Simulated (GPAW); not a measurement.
# HfS2 (2H monolayer): G0W0 with GPAW, start to end

How does a plane-wave GW calculation on HfS2 (2H monolayer) run from the first input to the gap?

Program: GPAW 26.7.0. Level of theory: PBE and many-body steps on it, plane waves. Results are calculated unless marked as measured.

### Step 1. The structure

The cell holds 3 atoms: 1 Hf and 2 S. Its edges and angles: a = 3.648 Å, b = 3.648 Å, c = 14.600 Å, α = 90.0°, β = 90.0°, γ = 120.0°. Vacuum lies along c.

The start is a generated structure, not a measured one. Spin-orbit coupling is left out unless a step names it.

### Step 2. Relaxation

This step: GPAW 26.7.0; DFT, PBE, plane waves, PAW.

A relaxation at this level of theory: leftover forces would pass straight into the levels.

The input, run.py:

```python
import json
import numpy as np
from gpaw.mpi import world
from ase import Atoms
from ase.constraints import FixSymmetry
from ase.filters import FrechetCellFilter
from ase.optimize import BFGS
from gpaw import GPAW, PW, FermiDirac

atoms = Atoms(['Hf', 'S', 'S'],
    cell=[[3.6483747200, 0.0000000000, 0.0000000000],
      [-1.8241873600, 3.1595851900, 0.0000000000],
      [0.0000000000, 0.0000000000, 14.6000000000]],
    scaled_positions=[[0.3333333333, 0.6666666667, 0.5000000000],
      [0.6666666667, 0.3333333333, 0.6219928987],
      [0.6666666667, 0.3333333333, 0.3780071013]],
    pbc=(True, True, False))
atoms.set_constraint(FixSymmetry(atoms))
atoms.calc = GPAW(mode=PW(550),
    xc='PBE',
    kpts={'size': (9, 9, 1), 'gamma': True},
    occupations=FermiDirac(0.02),
    convergence={'density': 1e-5},
    txt='relax.txt')
steps = []
opt = BFGS(FrechetCellFilter(atoms, mask=[1, 1, 0, 0, 0, 1]), logfile='bfgs.log')
opt.attach(lambda: steps.append([atoms.get_potential_energy(), atoms.cell[:], atoms.positions.copy(), atoms.get_forces()]))
converged = opt.run(fmax=0.03, steps=50)
res = {'converged': bool(converged), 'steps': steps, 'cell': atoms.cell[:], 'frac': atoms.get_scaled_positions()}

if world.rank == 0:
    with open('result.json', 'w') as f:
        json.dump(res, f, default=lambda x: x.tolist())
```

Command:

```
$ mpirun -n 8 gpaw python run.py
```

Numbers of over 12 decimals in the logs are rounded to 6 here.

The log of the run:

```text
Step     Time          Energy          fmax
BFGS:    0       -19.002092        2.785938
BFGS:    1       -19.257908        2.387799
BFGS:    2       -19.760097        0.596289
[...]
BFGS:    6       -19.789616        0.041901
BFGS:    7       -19.789806        0.014594
```

The job ended after 37 s (8 MPI ranks of Arm Neoverse V1, shared host; peak memory 1.6 GiB).

The steps of the relaxation:

| step | energy less that of the first step (eV) | largest force (eV/Å) |
| --- | --- | --- |
| 1 | 0.0000 | 2.7859 |
| 2 | -0.2558 | 2.3878 |
| 3 | -0.7580 | 0.5963 |
| 4 | -0.7845 | 0.2066 |
| 5 | -0.7866 | 0.0507 |
| 6 | -0.7868 | 0.0265 |
| 7 | -0.7875 | 0.0217 |
| 8 | -0.7877 | 0.0146 |

The atoms that moved most (Å):

| atom | dx | dy | dz | length |
| --- | --- | --- | --- | --- |
| S3 | 0.000 | 0.000 | 0.213 | 0.213 |
| S2 | 0.000 | 0.000 | -0.213 | 0.213 |

The relaxed structure:

```xyz
3
Lattice="3.5420 0.0000 0.0000 -1.7710 3.0675 0.0000 0.0000 0.0000 14.6000" Properties=species:S:1:pos:R:3
Hf    0.0000    2.0450    7.3000
S     1.7710    1.0225    8.8682
S     1.7710    1.0225    5.7318
```

### Step 3. Ground state

The ground-state density comes first.

The input, run.py:

```python
import json
import numpy as np
from gpaw.mpi import world
from ase import Atoms
from gpaw import GPAW, PW, FermiDirac

atoms = Atoms(['Hf', 'S', 'S'],
    cell=[[3.5419865593, 0.0000000000, 0.0000000000],
      [-1.7709932796, 3.0674503402, 0.0000000000],
      [0.0000000000, 0.0000000000, 14.6000000000]],
    scaled_positions=[[0.3333333333, 0.6666666667, 0.5000000000],
      [0.6666666667, 0.3333333333, 0.6074086931],
      [0.6666666667, 0.3333333333, 0.3925913069]],
    pbc=(True, True, False))
calc = GPAW(mode=PW(450),
    xc='PBE',
    kpts={'size': (12, 12, 1), 'gamma': True},
    occupations=FermiDirac(0.001),
    nbands=-7,
    convergence={'density': 1e-6, 'bands': -3},
    maxiter=100,
    txt='gs.txt')
atoms.calc = calc
res = {'energy': atoms.get_potential_energy()}
kpts = calc.get_ibz_k_points()
res['kpts'] = kpts
res['eigenvalues'] = [calc.get_eigenvalues(kpt=k) for k in range(len(kpts))]
res['n_electrons'] = calc.get_number_of_electrons()
calc.write('gs.gpw')

if world.rank == 0:
    with open('result.json', 'w') as f:
        json.dump(res, f, default=lambda x: x.tolist())
```

Command:

```
$ mpirun -n 8 gpaw python run.py
```

The log of the run:

```text
__  _  _
 | _ |_)|_||  |
 |__||  | ||/\| - 26.7.0

Input parameters:
  mode=PW(ecut=450.000000),
  convergence={'density': 1e-06, 'bands': -3},
  kpts=MonkhorstPack(size=(12, 12, 1), gamma=True),
  maxiter=100,
  nbands=-7,
  occupations=Occupations(name='fermi-dirac', width=0.001, fixmagmom=False),
  xc=XC(name='PBE')
  [... matrices ...]
Diagonalizing LCAO Hamiltonian
Converting LCAO to pw mode

           S

        Hf

           S

Atoms  # Å, Bohr magnetons
|   | symbol |         x |        y |        z |    initial magnetic moments |
| 0 |     Hf | -0.000000 | 2.044967 | 7.300000 | ( 0.0000,  0.0000,  0.0000) |
| 1 |      S |  1.770993 | 1.022483 | 8.868167 | ( 0.0000,  0.0000,  0.0000) |
| 2 |      S |  1.770993 | 1.022483 | 5.731833 | ( 0.0000,  0.0000,  0.0000) |

Unit cell  # Å
| periodic |         x |        y |         z |   lengths |     angles |
|      yes |  3.541987 | 0.000000 |  0.000000 |  3.541987 |  90.000000 |
|      yes | -1.770993 | 3.067450 |  0.000000 |  3.541987 |  90.000000 |
|       no |  0.000000 | 0.000000 | 14.600000 | 14.600000 | 120.000000 |

Number of symmetries: 12
Symmetry operations  # r_c * U_cc + t_c -> r_c
|    | kind |            matrix            |
|  0 |  σ   |  1, 1, 0,  0,-1, 0,  0, 0, 1 |
|  1 |  C2  |  1, 1, 0,  0,-1, 0,  0, 0,-1 |
|  2 |  E   |  1, 0, 0,  0, 1, 0,  0, 0, 1 |
|  3 |  σ   |  1, 0, 0,  0, 1, 0,  0, 0,-1 |
|  4 |  C3  |  0, 1, 0, -1,-1, 0,  0, 0, 1 |
|  5 |  S3  |  0, 1, 0, -1,-1, 0,  0, 0,-1 |
|  6 |  σ   |  0,-1, 0, -1, 0, 0,  0, 0, 1 |
|  7 |  C2  |  0,-1, 0, -1, 0, 0,  0, 0,-1 |
|  8 |  σ   | -1, 0, 0,  1, 1, 0,  0, 0, 1 |
|  9 |  C2  | -1, 0, 0,  1, 1, 0,  0, 0,-1 |
| 10 |  C3  | -1,-1, 0,  1, 0, 0,  0, 0, 1 |
| 11 |  S3  | -1,-1, 0,  1, 0, 0,  0, 0,-1 |

BZ-sampling:
  Number of BZ points: 144
  Number of IBZ points: 19

  Monkhorst-Pack size: [12, 12, 1]
  Monkhorst-Pack shift: [0.041667, 0.041667, 0.0]

K-points  # in reciprocal-cell coordinates
|     |                                coordinates |     weight |
|   0 | ( -0.00000000,  -0.00000000,   0.00000000) | 0.00694444 |
|   1 | (  0.08333333,  -0.00000000,   0.00000000) | 0.04166667 |
|   2 | (  0.16666667,  -0.08333333,   0.00000000) | 0.04166667 |
|   3 | (  0.16666667,  -0.00000000,   0.00000000) | 0.04166667 |
|   4 | (  0.25000000,  -0.08333333,   0.00000000) | 0.08333333 |
|   5 | (  0.25000000,  -0.00000000,   0.00000000) | 0.04166667 |
|   6 | (  0.33333333,  -0.16666667,   0.00000000) | 0.04166667 |
|   7 | (  0.33333333,  -0.08333333,   0.00000000) | 0.08333333 |
|   8 | (  0.33333333,  -0.00000000,   0.00000000) | 0.04166667 |
|   9 | (  0.33333333,   0.33333333,   0.00000000) | 0.01388889 |
| ... |                                            |            |
|  18 | (  0.50000000,   0.50000000,   0.00000000) | 0.02083333 |

Plane wave coefficients: 3476
Cutoff: 450.000000 eV

Spin-components: 1 (collinear spins)
Bands:           19
Projectors:      16
Spin-degeneracy: 2
Datatype:        complex128

  Storage: CPU
  Wave functions: 19_632_624 bytes (2_454_078 per core)
  Projectors: 23_765_808 bytes (2_970_726 per core)
  [... matrices ...]
Parallelization:
  kpt:    4
  domain: 2
  band:   1

Density:
  Valence electrons: 24.0
  Components: 1
  Grid points: [18 18 72]
  Charge: 0.0  # |e|

Potential:
  Grid points: [18 18 72]

species:
  Hf:
    name:    Hafnium
    Z:       72.0
    valence: 12
    core:    60
    charge:  0.0  # [|e|]
    compensation charges:
      type: gauss
      rc: 0.41  # [Å]
      lmax: 2
    cutoffs:
      filter: 2.36  # [Å]
      core: 4.02  # [Å]
    projectors
    | kind |    occ | energy [eV] | rcut [Å] |
    |   5s |  2.000 |     -66.831 |    1.397 |
    |   6s |  2.000 |      -5.097 |    1.397 |
    |   5p |  6.000 |     -35.599 |    1.307 |
    |   6p |  0.000 |      -1.401 |    1.307 |
    |   5d |  2.000 |      -2.699 |    1.334 |
    |    d |        |      24.513 |    1.334 |

    Using partial waves for Hf as LCAO basis

  S:
    name:    Sulfur
    Z:       16.0
    valence: 6
    core:    10
    charge:  0.0  # [|e|]
    compensation charges:
      type: gauss
      rc: 0.24  # [Å]
      lmax: 2
    cutoffs:
      filter: 1.77  # [Å]
      core: 1.66  # [Å]
    projectors
    | kind |    occ | energy [eV] | rcut [Å] |
    |   3s |  2.000 |     -17.254 |    0.974 |
    |   3p |  4.000 |      -7.008 |    0.979 |
    |    s |        |       9.957 |    0.974 |
    |    p |        |      20.203 |    0.979 |
    |    d |        |       0.000 |    0.900 |

    Using partial waves for S as LCAO basis

Reference energy: -431601.355070  # eV

eigensolver:
  PPCG
  Converge bands: -3
  niter=2

density mixing:
  MSR1-Mixer
  Pratt-step length: 0.05
  Maximum mixing coefficient: 0.75
  Old densities: 10
  SVD Regularization: 0.005
  Good broyden scale: 1.0
  Trust region scale: 1.0
  Backstep threshold: 4.0
  History deletion threshold: 6.0
  Fourier metric: weight=20.0, sigma=0.015

occupation numbers:
  Fermi-Dirac:
    width: 0.0010  # eV

poisson solver:
  ecut: 3600.000000  # eV

xc functional:
  name: PBE with 2 nearest neighbor stencil

Initialization done in: 1.152 s

convergence criteria:
- Maximum integral of absolute [dens]ity change: 1e-06 electrons / valence electron
- Maximum [total energy] change in last 3 cyles: 0.0005 eV / valence electron
- Maximum integral of absolute [eigenst]ate change: 4e-08 eV^2 / valence electron
maximum number of iterations: 100

SCF iterations
|iter     |     time |      energy | eigst |  dens |
|iter:   1|  |  -20.670054 | +0.77 |       |
|iter:   2|  |  -20.446896 | -0.70 | -1.00 |
|iter:   3|  |  -19.779900 | -0.65 | -1.06 |
|iter:   4|  |  -19.777830 | -1.40 | -1.54 |
|iter:   5|  |  -19.785343c| -2.28 | -1.83 |
|iter:   6|  |  -19.780027c| -2.53 | -2.08 |
|iter:   7|  |  -19.780058c| -3.70 | -3.20 |
|iter:   8|  |  -19.780065c| -4.48 | -3.59 |
|iter:   9|  |  -19.780065c| -5.17 | -4.40 |
|iter:  10|  |  -19.780065c| -5.69 | -5.03 |
|iter:  11|  |  -19.780065c| -6.32 | -5.61 |
|iter:  12|  |  -19.780065c| -6.82 | -6.02c|
|iter:  13|  |  -19.780065c| -7.30 | -6.44c|
|iter:  14|  |  -19.780065c| -7.58c| -7.06c|

Converged in 14 steps
SCF loop duration: 6.320 s (0.451 s/step)
Energy contributions relative to reference atoms: (reference = -431601.355070)
  [... matrices ...]
Energy contributions:
  Kinetic:          18.060896
  Coulomb:         -20.341055
  Zero:             -0.318148
  External:          0.000000
  Xc:              -17.181759
  Entropy:          -0.000000
  Spinorbit:         0.000000
  ----------------------------
  Free energy:     -19.780065
  Extrapolated:    -19.780065

dipole moment: (-0.466529, 0.269335, -0.000058)  # |e|*Ang

Fermi level: -1.372
Eigenvalues  # (at kpt = [-0.000, -0.000, 0.000])
| band index |      eig [eV] | occ [0-2] |
|          0 |       -63.405 |     2.000 |
|        ... |               |           |
|          4 |       -14.474 |     2.000 |
|          5 |       -13.085 |     2.000 |
|          6 |        -5.953 |     2.000 |
|          7 |        -3.359 |     2.000 |
|          8 |        -3.359 |     2.000 |
|          9 |        -2.348 |     2.000 |
|         10 |        -2.348 |     2.000 |
|         11 |        -2.216 |     2.000 |
|         12 |         0.850 |     0.000 |
|         13 |         2.358 |     0.000 |
|         14 |         2.358 |     0.000 |
|         15 |         2.376 |     0.000 |
|         16 |         2.376 |     0.000 |
|         17 |         2.679 |     0.000 |
|         18 |         4.565 |     0.000 |

Gap: 1.102 eV
Transition (v -> c):
  (s=0, k=2, n=11, [0.17, -0.08, 0.00]) -> (s=0, k=12, n=12, [0.42, -0.00, 0.00])
Direct/indirect transitions are different
Direct gap: 1.361 eV
Transition at: (s=0, k=12, n=11, [0.42, -0.00, 0.00])
vacuum-level: 4.988  # V
# Writing to gs.gpw (mode='')
  [... matrices ...]
```

The job ended after 9.9 s (8 MPI ranks; peak memory 1.3 GiB).

This step gave:

```yaml
total_energy: -19.78 eV
gap: 1.102 eV
k_of_the_valence_top: 0.1667, -0.0833, 0
k_of_the_conduction_bottom: 0.4167, 0, 0
least_direct_gap: 1.361 eV
```

The gap is indirect, with the least direct gap 0.26 eV higher.

### Step 4. Empty states on the mesh, 12×12×1 mesh, 267 bands

The sums over transitions need many empty states on a uniform mesh; this step solves for them.

The input, run.py:

```python
import json
import numpy as np
from gpaw.mpi import world
from gpaw import GPAW

calc = GPAW('gs.gpw').fixed_density(kpts={'size': (12, 12, 1), 'gamma': True},
    parallel={'domain': 1, 'band': 1},
    txt='nscf.txt')
calc.diagonalize_full_hamiltonian(nbands=267)
calc.write('full.gpw', mode='all')
res = {}
kpts = calc.get_ibz_k_points()
res['kpts'] = kpts
res['eigenvalues'] = [calc.get_eigenvalues(kpt=k) for k in range(len(kpts))]
res['n_electrons'] = calc.get_number_of_electrons()

if world.rank == 0:
    with open('result.json', 'w') as f:
        json.dump(res, f, default=lambda x: x.tolist())
```

Command:

```
$ mpirun -n 8 gpaw python run.py
```

The log of the run:

```text
Diagonalizing LCAO Hamiltonian
Converting LCAO to pw mode
convergence criteria:
- Maximum integral of absolute [eigenst]ate change: 4e-08 eV^2 / valence electron
maximum number of iterations: 100

SCF iterations
|iter     |     time |      energy | eigst |  dens |
|iter:   1|  |             | +0.54 |       |
|iter:   2|  |             | -0.68 |       |
|iter:   3|  |             | -1.77 |       |
[...]
|iter:  10|  |             | -6.69 |       |
|iter:  11|  |             | -7.21 |       |
|iter:  12|  |             | -7.58c|       |
SCF steps: 12
  __  _  _
 | _ |_)|_||  |
 |__||  | ||/\| - 26.7.0

Input parameters:
  mode=PW(ecut=450.000000),
  convergence={'density': 1e-06, 'bands': -3},
  gpts=array([18, 18, 72]),
  kpts=MonkhorstPack(size=(12, 12, 1), gamma=True),
  maxiter=100,
  nbands=19,
  occupations=Occupations(name='fermi-dirac', width=0.001, fixmagmom=False),
  parallel={'domain': 1, 'band': 1},
  xc=XC(name='PBE')
Matrix size: 3405x3405
# Writing to full.gpw (mode='all')
  [... matrices ...]

timing:  # [seconds]
  Total: 177.236  # ━━━━━━━━━━━━━━━━━━━━━━━━━━━━━━━━━━━━━━━━━━━━━━━━━━━━━━━━━
```

The job ended after 3.1 min (8 MPI ranks; peak memory 8.9 GiB; 25 min of CPU time).

Numbers from this step:

| Item | Value |
| --- | --- |
| gap | 1.102 eV |
| k of the valence top | 0.1667, -0.0833, 0 |
| k of the conduction bottom | 0.4167, 0, 0 |
| least direct gap | 1.361 eV |
| k points computed | 19 |
| lowest point of the top converged band, above the valence top | 76.4577 eV |

On this mesh the gap is 1.102 eV.

(Part 1 of 2 ends here.)

[Paths, hosts, dates, memory and timing lines, banners, echoed tables and standing remarks are left out of the program output.]

[Logs are printed without paths, hosts, clocks, repeated set-up lines and the standing remarks that a program may print on its own settings, such as how far it seeks lower states.]

[Runs of the session that timed out or met a known fault of the program may be left out.]

[Hosts, paths, dates, database ids (printed as entryN), source tags and the programs' standing remarks are cut or masked in the printed files.]
